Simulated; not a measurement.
## Cl on Rh(111): change of the work function

Wanted: Δφ(θ) for Cl/Rh(111), starting from the fcc site.

Calculated with an electronic-structure code; plane-wave DFT, PBE, built-in PAW.

Most raw output is cut from this account.

## 1. Starting point

The cell holds 4 atoms: 4 Rh. Cell: a = 2.687 Å, b = 2.687 Å, c = 24.582 Å, α = 90.0°, β = 90.0°, γ = 60.0°. Vacuum lies along c.

## 2. The clean slab

The bare slab comes first, as the zero from which every change is counted. The two lowest layers are held at bulk places and the upper ones relax. The dipole correction removes the false field that a one-sided slab makes across the periodic vacuum, so each face gets a flat vacuum level of its own.

Input file input.yaml:

```yaml
crystal:
  lattice:
    - [2.6870057685, 0.0, 0.0]
    - [1.3435028843, 2.3270152556, 0.0]
    - [0.0, 0.0, 24.5817930688]
  atoms:
    - { symbol: Rh, position: [0.0, 0.0, 0.3661246344] }
    - { symbol: Rh, position: [0.3333333333, 0.3333333333, 0.4553748781] }
    - { symbol: Rh, position: [0.6666666667, 0.6666666667, 0.5446251219] }
    - { symbol: Rh, position: [0.0, 0.0, 0.6338753656] }
kpoints:
  mp_grid: { grid: [12, 12, 1] }
hamiltonian:
  xc: pbe
scf:
  occupations: { method: fermi_dirac, width: 0.1 }
  convergence: { dr2_threshold: 1.0e-08 }
efield:
  axis: 3
  dipole_correction: true
  ramp_position: 0.97
  ramp_width: 0.06
relax:
  f_tol: 0.02
  max_steps: 60
  constraints: [{ sites: [0, 1] }]
output:
  write_potential: true
  write_density: true
  volumetric_format: npy
```

Launch:

```console
$ dft run input.yaml --threads 4 --pin off --max-ram 16384MiB --backend cpu --events-out ev --progress --plain --runs-dir out
```

Wall time 7.2 s (4 threads of Arm Neoverse V2, shared host); peak memory 0.46 GiB.

Step by step:

| step | energy less that of the first step (eV) | largest force component (eV/Å) |
| --- | --- | --- |
| 1 | 0.0000 | 0.0350 |
| 2 | -0.0001 | 0.0224 |
| 3 | -0.0001 | 0.0004 |

The run keeps the 6 symmetry operations that it works with, so distortions that break them were not tested.

Numbers from this step:

```yaml
energy_at_zero_smearing: -25609.9437 eV
work_function_upper_face: 5.167 eV
dipole_along_the_normal: 6.18e-5 e·Å
```

Running mean over 2.194 Å of the planar mean; the ramp of the sawtooth is left out. Electron's electrostatic potential energy less the Fermi level against z:

z (Å), electron's electrostatic potential energy less the Fermi level (eV) and a bar from the least value:
```
        4        5.2 ##############################
        5        5.2 ##############################
        6        5.1 ##############################
        7        4.2 ############################
        8       -5.6 #############
        9      -12.7 #
       10      -13.1 
       11      -13.2 
       12      -13.3 
       13      -13.3 
       14      -13.2 
       15      -13.0 
       16      -11.5 ###
       17        0.1 ######################
       18        4.8 #############################
       19        5.1 ##############################
       20        5.2 ##############################
       21        5.2 ##############################
```

The relaxation took 3 steps and lowered the energy by 1.3e-4 eV; the largest force on the free atoms ends at 4.0e-4 eV/Å.

The work function of the upper face is 5.17 eV.

## 3. The covered slab, k-mesh 4×4×1, coverage 0.111 ML

System of this step: Cl/Rh(111). The cell holds 37 atoms: 36 Rh and 1 Cl. Its edges and angles: a = 8.061 Å, b = 8.061 Å, c = 26.551 Å, α = 90.0°, β = 90.0°, γ = 60.0°. Vacuum lies along c.

The clean slab as it ended is repeated in the plane and the adsorbate is set on one face; the cell's size fixes the coverage, and the k-mesh shrinks with it to keep the sampling density about even. Adsorbate and upper layers relax, since the dipole depends on the height.

Input file input.yaml:

```yaml
crystal:
  lattice:
    - [8.0610173054, -1.0e-10, 0.0]
    - [4.0305086528, 6.9810457668, 0.0]
    - [0.0, 0.0, 26.5510579136]
  atoms:
    - { symbol: Rh, position: [0.0, 0.0, 0.3389695442] }
    - { symbol: Rh, position: [0.1111111111, 0.1111111111, 0.4216001885] }
    - { symbol: Rh, position: [0.2222222222, 0.2222222222, 0.5040886906] }
    - { symbol: Rh, position: [0.0, 0.0, 0.5865608252] }
    - { symbol: Rh, position: [0.0, 0.3333333333, 0.3389695442] }
    - { symbol: Rh, position: [0.1111111111, 0.4444444444, 0.4216001885] }
    - { symbol: Rh, position: [0.2222222222, 0.5555555556, 0.5040886906] }
    - { symbol: Rh, position: [0.0, 0.3333333333, 0.5865608252] }
    - { symbol: Rh, position: [0.0, 0.6666666667, 0.3389695442] }
    - { symbol: Rh, position: [0.1111111111, 0.7777777778, 0.4216001885] }
    - { symbol: Rh, position: [0.2222222222, 0.8888888889, 0.5040886906] }
    - { symbol: Rh, position: [0.0, 0.6666666667, 0.5865608252] }
    - { symbol: Rh, position: [0.3333333333, 0.0, 0.3389695442] }
    - { symbol: Rh, position: [0.4444444444, 0.1111111111, 0.4216001885] }
    - { symbol: Rh, position: [0.5555555556, 0.2222222222, 0.5040886906] }
    - { symbol: Rh, position: [0.3333333333, 0.0, 0.5865608252] }
    - { symbol: Rh, position: [0.3333333333, 0.3333333333, 0.3389695442] }
    - { symbol: Rh, position: [0.4444444444, 0.4444444444, 0.4216001885] }
    - { symbol: Rh, position: [0.5555555556, 0.5555555556, 0.5040886906] }
    - { symbol: Rh, position: [0.3333333333, 0.3333333333, 0.5865608252] }
    - { symbol: Rh, position: [0.3333333333, 0.6666666667, 0.3389695442] }
    - { symbol: Rh, position: [0.4444444444, 0.7777777778, 0.4216001885] }
    - { symbol: Rh, position: [0.5555555556, 0.8888888889, 0.5040886906] }
    - { symbol: Rh, position: [0.3333333333, 0.6666666667, 0.5865608252] }
    - { symbol: Rh, position: [0.6666666667, 0.0, 0.3389695442] }
    - { symbol: Rh, position: [0.7777777778, 0.1111111111, 0.4216001885] }
    - { symbol: Rh, position: [0.8888888889, 0.2222222222, 0.5040886906] }
    - { symbol: Rh, position: [0.6666666667, 0.0, 0.5865608252] }
    - { symbol: Rh, position: [0.6666666667, 0.3333333333, 0.3389695442] }
    - { symbol: Rh, position: [0.7777777778, 0.4444444444, 0.4216001885] }
    - { symbol: Rh, position: [0.8888888889, 0.5555555556, 0.5040886906] }
    - { symbol: Rh, position: [0.6666666667, 0.3333333333, 0.5865608252] }
    - { symbol: Rh, position: [0.6666666667, 0.6666666667, 0.3389695442] }
    - { symbol: Rh, position: [0.7777777778, 0.7777777778, 0.4216001885] }
    - { symbol: Rh, position: [0.8888888889, 0.8888888889, 0.5040886906] }
    - { symbol: Rh, position: [0.6666666667, 0.6666666667, 0.5865608252] }
    - { symbol: Cl, position: [0.1111111111, 0.1111111111, 0.6610304558] }
kpoints:
  mp_grid: { grid: [4, 4, 1] }
hamiltonian:
  xc: pbe
scf:
  occupations: { method: fermi_dirac, width: 0.1 }
  convergence: { dr2_threshold: 1.0e-08 }
efield:
  axis: 3
  dipole_correction: true
  ramp_position: 0.97
  ramp_width: 0.06
relax:
  f_tol: 0.02
  max_steps: 60
  constraints:
    - { sites: [0, 1, 4, 5, 8, 9, 12, 13, 16, 17, 20, 21, 24, 25, 28, 29, 32, 33] }
output:
  write_potential: true
  write_density: true
  volumetric_format: npy
```

Run time: 6.1 min. Hardware: 4 threads; peak memory 9.2 GiB; 18 min of CPU time.

This run has no spin polarisation although its electron count is odd.

Step by step:

| step | energy less that of the first step (eV) | largest force component (eV/Å) |
| --- | --- | --- |
| 1 | 0.0000 | 0.4969 |
| 2 | -0.0906 | 0.3409 |
| 3 | -0.1021 | 0.0365 |
| 4 | -0.1024 | 0.0038 |

The run keeps the 6 symmetry operations that it works with, so distortions that break them were not tested.

The atoms that moved most (Å):

| atom | dx | dy | dz | length |
| --- | --- | --- | --- | --- |
| Cl37 | 0.000 | 0.000 | -0.095 | 0.095 |
| Rh4 | -0.039 | -0.022 | 0.037 | 0.058 |
| Rh16 | 0.039 | -0.022 | 0.037 | 0.058 |
| Rh8 | 0.000 | 0.045 | 0.037 | 0.058 |
| Rh32 | -0.024 | 0.014 | -0.012 | 0.031 |
| Rh24 | 0.000 | -0.028 | -0.012 | 0.031 |
| Rh20 | 0.024 | 0.014 | -0.012 | 0.031 |
| Rh31 | 0.000 | -0.014 | 0.023 | 0.027 |

The relaxed structure:

```cif
data_structure
_symmetry_space_group_name_H-M 'P 1'
_symmetry_Int_Tables_number 1
_cell_length_a 8.0610
_cell_length_b 8.0610
_cell_length_c 26.5511
_cell_angle_alpha 90.000
_cell_angle_beta 90.000
_cell_angle_gamma 60.000
_cell_volume 1494.14
loop_
_atom_site_label
_atom_site_type_symbol
_atom_site_fract_x
_atom_site_fract_y
_atom_site_fract_z
_atom_site_occupancy
Rh1 Rh 0.00000 0.00000 0.33897 1
Rh2 Rh 0.11111 0.11111 0.42160 1
Rh3 Rh 0.22192 0.22192 0.50396 1
Rh4 Rh 0.99681 0.99681 0.58794 1
Rh5 Rh 0.00000 0.33333 0.33897 1
Rh6 Rh 0.11111 0.44444 0.42160 1
Rh7 Rh 0.22229 0.55552 0.50381 1
Rh8 Rh 0.99681 0.33971 0.58794 1
Rh9 Rh 0.00000 0.66667 0.33897 1
Rh10 Rh 0.11111 0.77778 0.42160 1
Rh11 Rh 0.22192 0.88949 0.50396 1
Rh12 Rh 0.00003 0.66665 0.58627 1
Rh13 Rh 0.33333 0.00000 0.33897 1
Rh14 Rh 0.44444 0.11111 0.42160 1
Rh15 Rh 0.55552 0.22229 0.50381 1
Rh16 Rh 0.33971 0.99681 0.58794 1
Rh17 Rh 0.33333 0.33333 0.33897 1
Rh18 Rh 0.44444 0.44444 0.42160 1
Rh19 Rh 0.55552 0.55552 0.50381 1
Rh20 Rh 0.33536 0.33536 0.58612 1
Rh21 Rh 0.33333 0.66667 0.33897 1
Rh22 Rh 0.44444 0.77778 0.42160 1
Rh23 Rh 0.55355 0.88989 0.50495 1
Rh24 Rh 0.33536 0.66262 0.58612 1
Rh25 Rh 0.66667 0.00000 0.33897 1
Rh26 Rh 0.77778 0.11111 0.42160 1
Rh27 Rh 0.88949 0.22192 0.50396 1
Rh28 Rh 0.66665 0.00003 0.58627 1
Rh29 Rh 0.66667 0.33333 0.33897 1
Rh30 Rh 0.77778 0.44444 0.42160 1
Rh31 Rh 0.88989 0.55355 0.50495 1
Rh32 Rh 0.66262 0.33536 0.58612 1
Rh33 Rh 0.66667 0.66667 0.33897 1
Rh34 Rh 0.77778 0.77778 0.42160 1
Rh35 Rh 0.88989 0.88989 0.50495 1
Rh36 Rh 0.66665 0.66665 0.58627 1
Cl37 Cl 0.11111 0.11111 0.65747 1
```

Numbers from this step:

| Quantity | Value |
| --- | --- |
| energy at zero smearing | -231570.8744 eV |
| work function, upper face | 5.083 eV |
| work function, lower face | 5.167 eV |
| dipole along the normal | 0.02626 e·Å |
| step between the vacuum levels | -0.08446 eV |

Running mean over 2.194 Å of the planar mean; the ramp of the sawtooth is left out. Electron's electrostatic potential energy less the Fermi level against z:

z (Å), electron's electrostatic potential energy less the Fermi level (eV) and a bar from the least value:
```
      3.5        5.2 ##############################
      4.0        5.2 ##############################
      4.5        5.2 ##############################
      5.0        5.2 ##############################
      5.5        5.1 ##############################
      6.0        5.1 ##############################
      6.5        4.9 ##############################
      7.0        4.1 ############################
      7.5        1.0 #######################
      8.0       -5.6 #############
      8.5      -11.0 ####
      9.0      -12.7 #
      9.5      -13.0 
     10.0      -13.1 
     10.5      -13.1 
     11.0      -13.2 
     11.5      -13.3 
     12.0      -13.3 
     12.5      -13.3 
     13.0      -13.3 
     13.5      -13.2 
     14.0      -13.2 
     14.5      -13.1 
     15.0      -13.1 
     15.5      -12.9 #
     16.0      -11.9 ##
     16.5       -7.5 #########
     17.0       -1.1 ####################
     17.5        2.7 ##########################
     18.0        3.7 ############################
     18.5        4.3 #############################
     19.0        4.8 #############################
     19.5        5.0 ##############################
     20.0        5.1 ##############################
     20.5        5.1 ##############################
     21.0        5.1 ##############################
     21.5        5.1 ##############################
     22.0        5.1 ##############################
     22.5        5.1 ##############################
     23.0        5.1 ##############################
```

The relaxation took 4 steps and lowered the energy by 0.10 eV; the largest force on the free atoms ends at 0.0038 eV/Å.

The covered face has 5.08 eV, -0.08 eV against the clean one; the bare back face has moved by -0.00 eV, a measure of how thin the slab is.

## 4. The covered slab, k-mesh 6×6×1, coverage 0.25 ML

System of this step: Cl/Rh(111). The cell holds 17 atoms: 16 Rh and 1 Cl. Its edges and angles: a = 5.374 Å, b = 5.374 Å, c = 26.551 Å, α = 90.0°, β = 90.0°, γ = 60.0°. Vacuum lies along c.

Another coverage, to see how the dipoles act on each other as their distance changes.

Input file input.yaml:

```yaml
crystal:
  lattice:
    - [5.374011537, -1.0e-10, 0.0]
    - [2.6870057685, 4.6540305112, 0.0]
    - [0.0, 0.0, 26.5510579136]
  atoms:
    - { symbol: Rh, position: [0.0, 0.0, 0.3389695442] }
    - { symbol: Rh, position: [0.1666666667, 0.1666666667, 0.4216001885] }
    - { symbol: Rh, position: [0.3333333333, 0.3333333333, 0.5040886906] }
    - { symbol: Rh, position: [0.0, 0.0, 0.5865608252] }
    - { symbol: Rh, position: [0.0, 0.5, 0.3389695442] }
    - { symbol: Rh, position: [0.1666666667, 0.6666666667, 0.4216001885] }
    - { symbol: Rh, position: [0.3333333333, 0.8333333333, 0.5040886906] }
    - { symbol: Rh, position: [0.0, 0.5, 0.5865608252] }
    - { symbol: Rh, position: [0.5, 0.0, 0.3389695442] }
    - { symbol: Rh, position: [0.6666666667, 0.1666666667, 0.4216001885] }
    - { symbol: Rh, position: [0.8333333333, 0.3333333333, 0.5040886906] }
    - { symbol: Rh, position: [0.5, 0.0, 0.5865608252] }
    - { symbol: Rh, position: [0.5, 0.5, 0.3389695442] }
    - { symbol: Rh, position: [0.6666666667, 0.6666666667, 0.4216001885] }
    - { symbol: Rh, position: [0.8333333333, 0.8333333333, 0.5040886906] }
    - { symbol: Rh, position: [0.5, 0.5, 0.5865608252] }
    - { symbol: Cl, position: [0.1666666667, 0.1666666667, 0.6610304558] }
kpoints:
  mp_grid: { grid: [6, 6, 1] }
hamiltonian:
  xc: pbe
scf:
  occupations: { method: fermi_dirac, width: 0.1 }
  convergence: { dr2_threshold: 1.0e-08 }
efield:
  axis: 3
  dipole_correction: true
  ramp_position: 0.97
  ramp_width: 0.06
relax:
  f_tol: 0.02
  max_steps: 60
  constraints: [{ sites: [0, 1, 4, 5, 8, 9, 12, 13] }]
output:
  dos: { projected: true, e_range: [-8, 4] }
  write_potential: true
  write_density: true
  volumetric_format: npy
  elf: true
```

Wall time 77 s (4 threads); peak memory 2.7 GiB.

Step by step:

| step | energy less that of the first step (eV) | largest force component (eV/Å) |
| --- | --- | --- |
| 1 | 0.0000 | 0.8092 |
| 2 | -0.0697 | 0.2732 |
| 3 | -0.0774 | 0.0338 |
| 4 | -0.0776 | 0.0126 |

The run keeps the 6 symmetry operations that it works with, so distortions that break them were not tested.

The atoms that moved most (Å):

| atom | dx | dy | dz | length |
| --- | --- | --- | --- | --- |
| Cl17 | 0.000 | 0.000 | -0.081 | 0.081 |
| Rh15 | 0.000 | 0.000 | 0.072 | 0.072 |
| Rh4 | -0.021 | -0.012 | 0.028 | 0.038 |
| Rh8 | 0.000 | 0.025 | 0.028 | 0.038 |
| Rh12 | 0.021 | -0.012 | 0.028 | 0.038 |
| Rh16 | 0.000 | 0.000 | -0.034 | 0.034 |
| Rh3 | 0.000 | 0.000 | -0.011 | 0.011 |
| Rh7 | 0.000 | 0.000 | -0.011 | 0.011 |

The relaxed structure:

```
Rh Cl
1.0
     5.37401    0.00000    0.00000
     2.68701    4.65403    0.00000
     0.00000    0.00000   26.55106
Rh Cl
16 1
Direct
  0.00000 0.00000 0.33897
  0.16667 0.16667 0.42160
  0.33335 0.33335 0.50366
  0.99735 0.99735 0.58763
  0.00000 0.50000 0.33897
  0.16667 0.66667 0.42160
  0.33335 0.83330 0.50366
  0.99735 0.50531 0.58763
  0.50000 0.00000 0.33897
  0.66667 0.16667 0.42160
  0.83330 0.33335 0.50366
  0.50531 0.99735 0.58763
  0.50000 0.50000 0.33897
  0.66667 0.66667 0.42160
  0.83333 0.83333 0.50682
  0.50000 0.50000 0.58528
  0.16667 0.16667 0.65797
```

This step gave:

- energy at zero smearing: -103521.1362 eV
- work function, upper face: 5.018 eV
- work function, lower face: 5.148 eV
- dipole along the normal: 0.01797 e·Å
- step between the vacuum levels: -0.1300 eV

The density of states has structure finer than the step of the table below, so its rows give means over 0.5 eV, whole bins alone (the curve runs from -8 to 1.98 eV). Peaks (eV: height): -4.21: 45.3, -4.00: 53.2, -2.77: 51.3, -2.65: 51.2, -2.53: 44.1, -2.38: 73.4, 0.09: 50.0.

The density of states by energy, zero at the Fermi level; means over each step:

energy (eV), density of states (states/eV a cell) and a bar:
```
     -7.5        0.3 
     -7.0        1.0 #
     -6.5        2.5 ##
     -6.0        7.7 ######
     -5.5       23.6 ####################
     -5.0       25.6 ######################
     -4.5       21.4 ##################
     -4.0       23.1 ####################
     -3.5       18.4 ################
     -3.0       28.1 ########################
     -2.5       34.7 ##############################
     -2.0       22.5 ###################
     -1.5       23.6 ####################
     -1.0       23.3 ####################
     -0.5       27.0 #######################
      0.0       24.5 #####################
      0.5       31.1 ###########################
      1.0        7.4 ######
      1.5        4.5 ####
```

Projected DOS per atom over height of the atomic layer and energy from the Fermi level. Layers: Rh4 Rh4 Rh4 Rh4 Cl from below.

Ten even steps from '_' (0.00 states/eV) to '@' (2.48 states/eV), each cell a mean:
```
..____..__
........__
--::::--__
##%%%%##..
**==++**__
##++++##..
##==++##__
##++++**..
##====**..
%%++++##..
%%%%%%##..
==++**++..
==++++==..
++==++++==
++++++++==
==@@%%--**
::####--@@
__::::..**
________--
__________
__________
__________
```
Columns: height of the atomic layer (Å) from 9 to 17.5 (not evenly spaced); rows upwards: energy from the Fermi level (eV) from -7.96 to 1.95.

Valence density in the ca plane at fractional y = 0.167, with atoms of Rh and Cl within 0.2 Å of it. It is the smooth field of the valence electrons, not physical close to the nuclei.

Ten steps, logarithmic in the rise over the least value, from '0' (0 e/Å³) to '9' (12 e/Å³), each cell a mean:
```
46543223322345543345542222210000000000000000
45542223332345543345542110000000000000000000
34432356653234432234432100000000000000000000
22222479974222222222221100000000000000000000
22222489985222221122221000000000000000000000
23322478874223322223321100000000000000000000
34432346643234432234432100000000000000000000
45543223322345543345542111000000000000000000
45542233332345543245542222210000000000000000
34432356653234432233433445431000000000000000
22222479974222222122223555542000000000000000
22222489985222221122223543542000000000000000
23322478874223322222223555542000000000000000
34432346643234432234433344421000000000000000
```
Columns run along c (16.0 Å, from fractional 0.32 to 0.92 of the cell), rows up along a (5.4 Å). Atoms in or near the plane, at fractional coordinates: Rh at (0.42, 0.17), Rh at (0.42, 0.67), Cl at (0.66, 0.17).

ELF in the ca plane at fractional y = 0.167, with atoms of Rh and Cl within 0.2 Å of it. It is the smooth field of the valence electrons, not physical close to the nuclei.

Ten even steps from '0' (0.00) to '9' (0.89), each cell a mean:
```
34432222222234432234431357764200000000000000
34432222222234432234442112221000000000000000
23222235532223322222322100000000000000000000
22222368863222222222222210000000000000000000
33332378873233222222332210000000000000000000
22222367763222222222222110000000000000000000
33322234432223322223332110000000000000000000
34432222222234432234442123331000000000000000
34432222222234432233431368864200000000000000
23222235542223322222223799997410000000000000
22222368863222222222225877998520000000000000
33332378873232222222226854898520000000000000
22222368863222222222225888998520000000000000
33322234432223322223322799986310000000000000
```
Columns run along c (16.0 Å, from fractional 0.32 to 0.92 of the cell), rows up along a (5.4 Å). Atoms in or near the plane, at fractional coordinates: Rh at (0.42, 0.17), Rh at (0.42, 0.67), Cl at (0.66, 0.17).

Electrostatic potential energy in the ca plane at fractional y = 0.167, with atoms of Rh and Cl within 0.2 Å of it. With pseudopotentials it is smooth inside the atoms' cores, unlike the true potential.

Ten even steps from '0' (-53 eV) to '9' (9 eV), each cell a mean:
```
64478998899874468875468999999999999999999999
74578988889874468875468999999999999999999999
87789863358987789987789999999999999999999999
99999710016998899999899999999999999999999999
99999600005999999999999999999999999999999999
98899720027998899998899999999999999999999999
86689864468987789987679999999999999999999999
64478988889874468875468999999999999999999999
74578988889874478875578999999999999999999999
87789863368987789987788865789999999999999999
99999710016998899999898511279999999999999999
99999600005999999999998400169999999999999999
98899720017998899998888521379999999999999999
86689864468987789987788876799999999999999999
```
Columns run along c (16.0 Å, from fractional 0.32 to 0.92 of the cell; values clipped at the 3rd and 97th percentile), rows up along a (5.4 Å). Atoms in or near the plane, at fractional coordinates: Rh at (0.42, 0.17), Rh at (0.42, 0.67), Cl at (0.66, 0.17).

The relaxation took 4 steps and lowered the energy by 0.078 eV; the largest force on the free atoms ends at 0.013 eV/Å.

By hand: a sheet of dipoles makes a step −p/(ε₀A) in the electron's potential. With e/ε₀ = 180.95 V·Å, p = 0.01797 e·Å and A = 25.01 Å², that is −180.95 × (0.01797) / 25.01 = -0.130 eV, and the two vacuum levels of the run differ by -0.130 eV.

The covered face has 5.02 eV, -0.15 eV against the clean one; the bare back face has moved by -0.02 eV, a measure of how thin the slab is.

[end of part 1 of 2]

[Logs are printed without paths, hosts, clocks, repeated set-up lines and the standing remarks that a program may print on its own settings, such as how far it seeks lower states.]

[Hosts, paths, dates, database ids (printed as entryN), source tags and the programs' standing remarks are cut or masked in the printed files.]

[Maps of the electrostatic potential energy from the program leave out the sawtooth potential of an applied field or a dipole correction, so their vacuum need not be flat; planar profiles and work functions include it.]

[The density of states shown here was stored with 400 of the rows of the run's finer table, so its peaks can read low, often by over a quarter, or be missed, and its means over a window can be off by a tenth or more.]
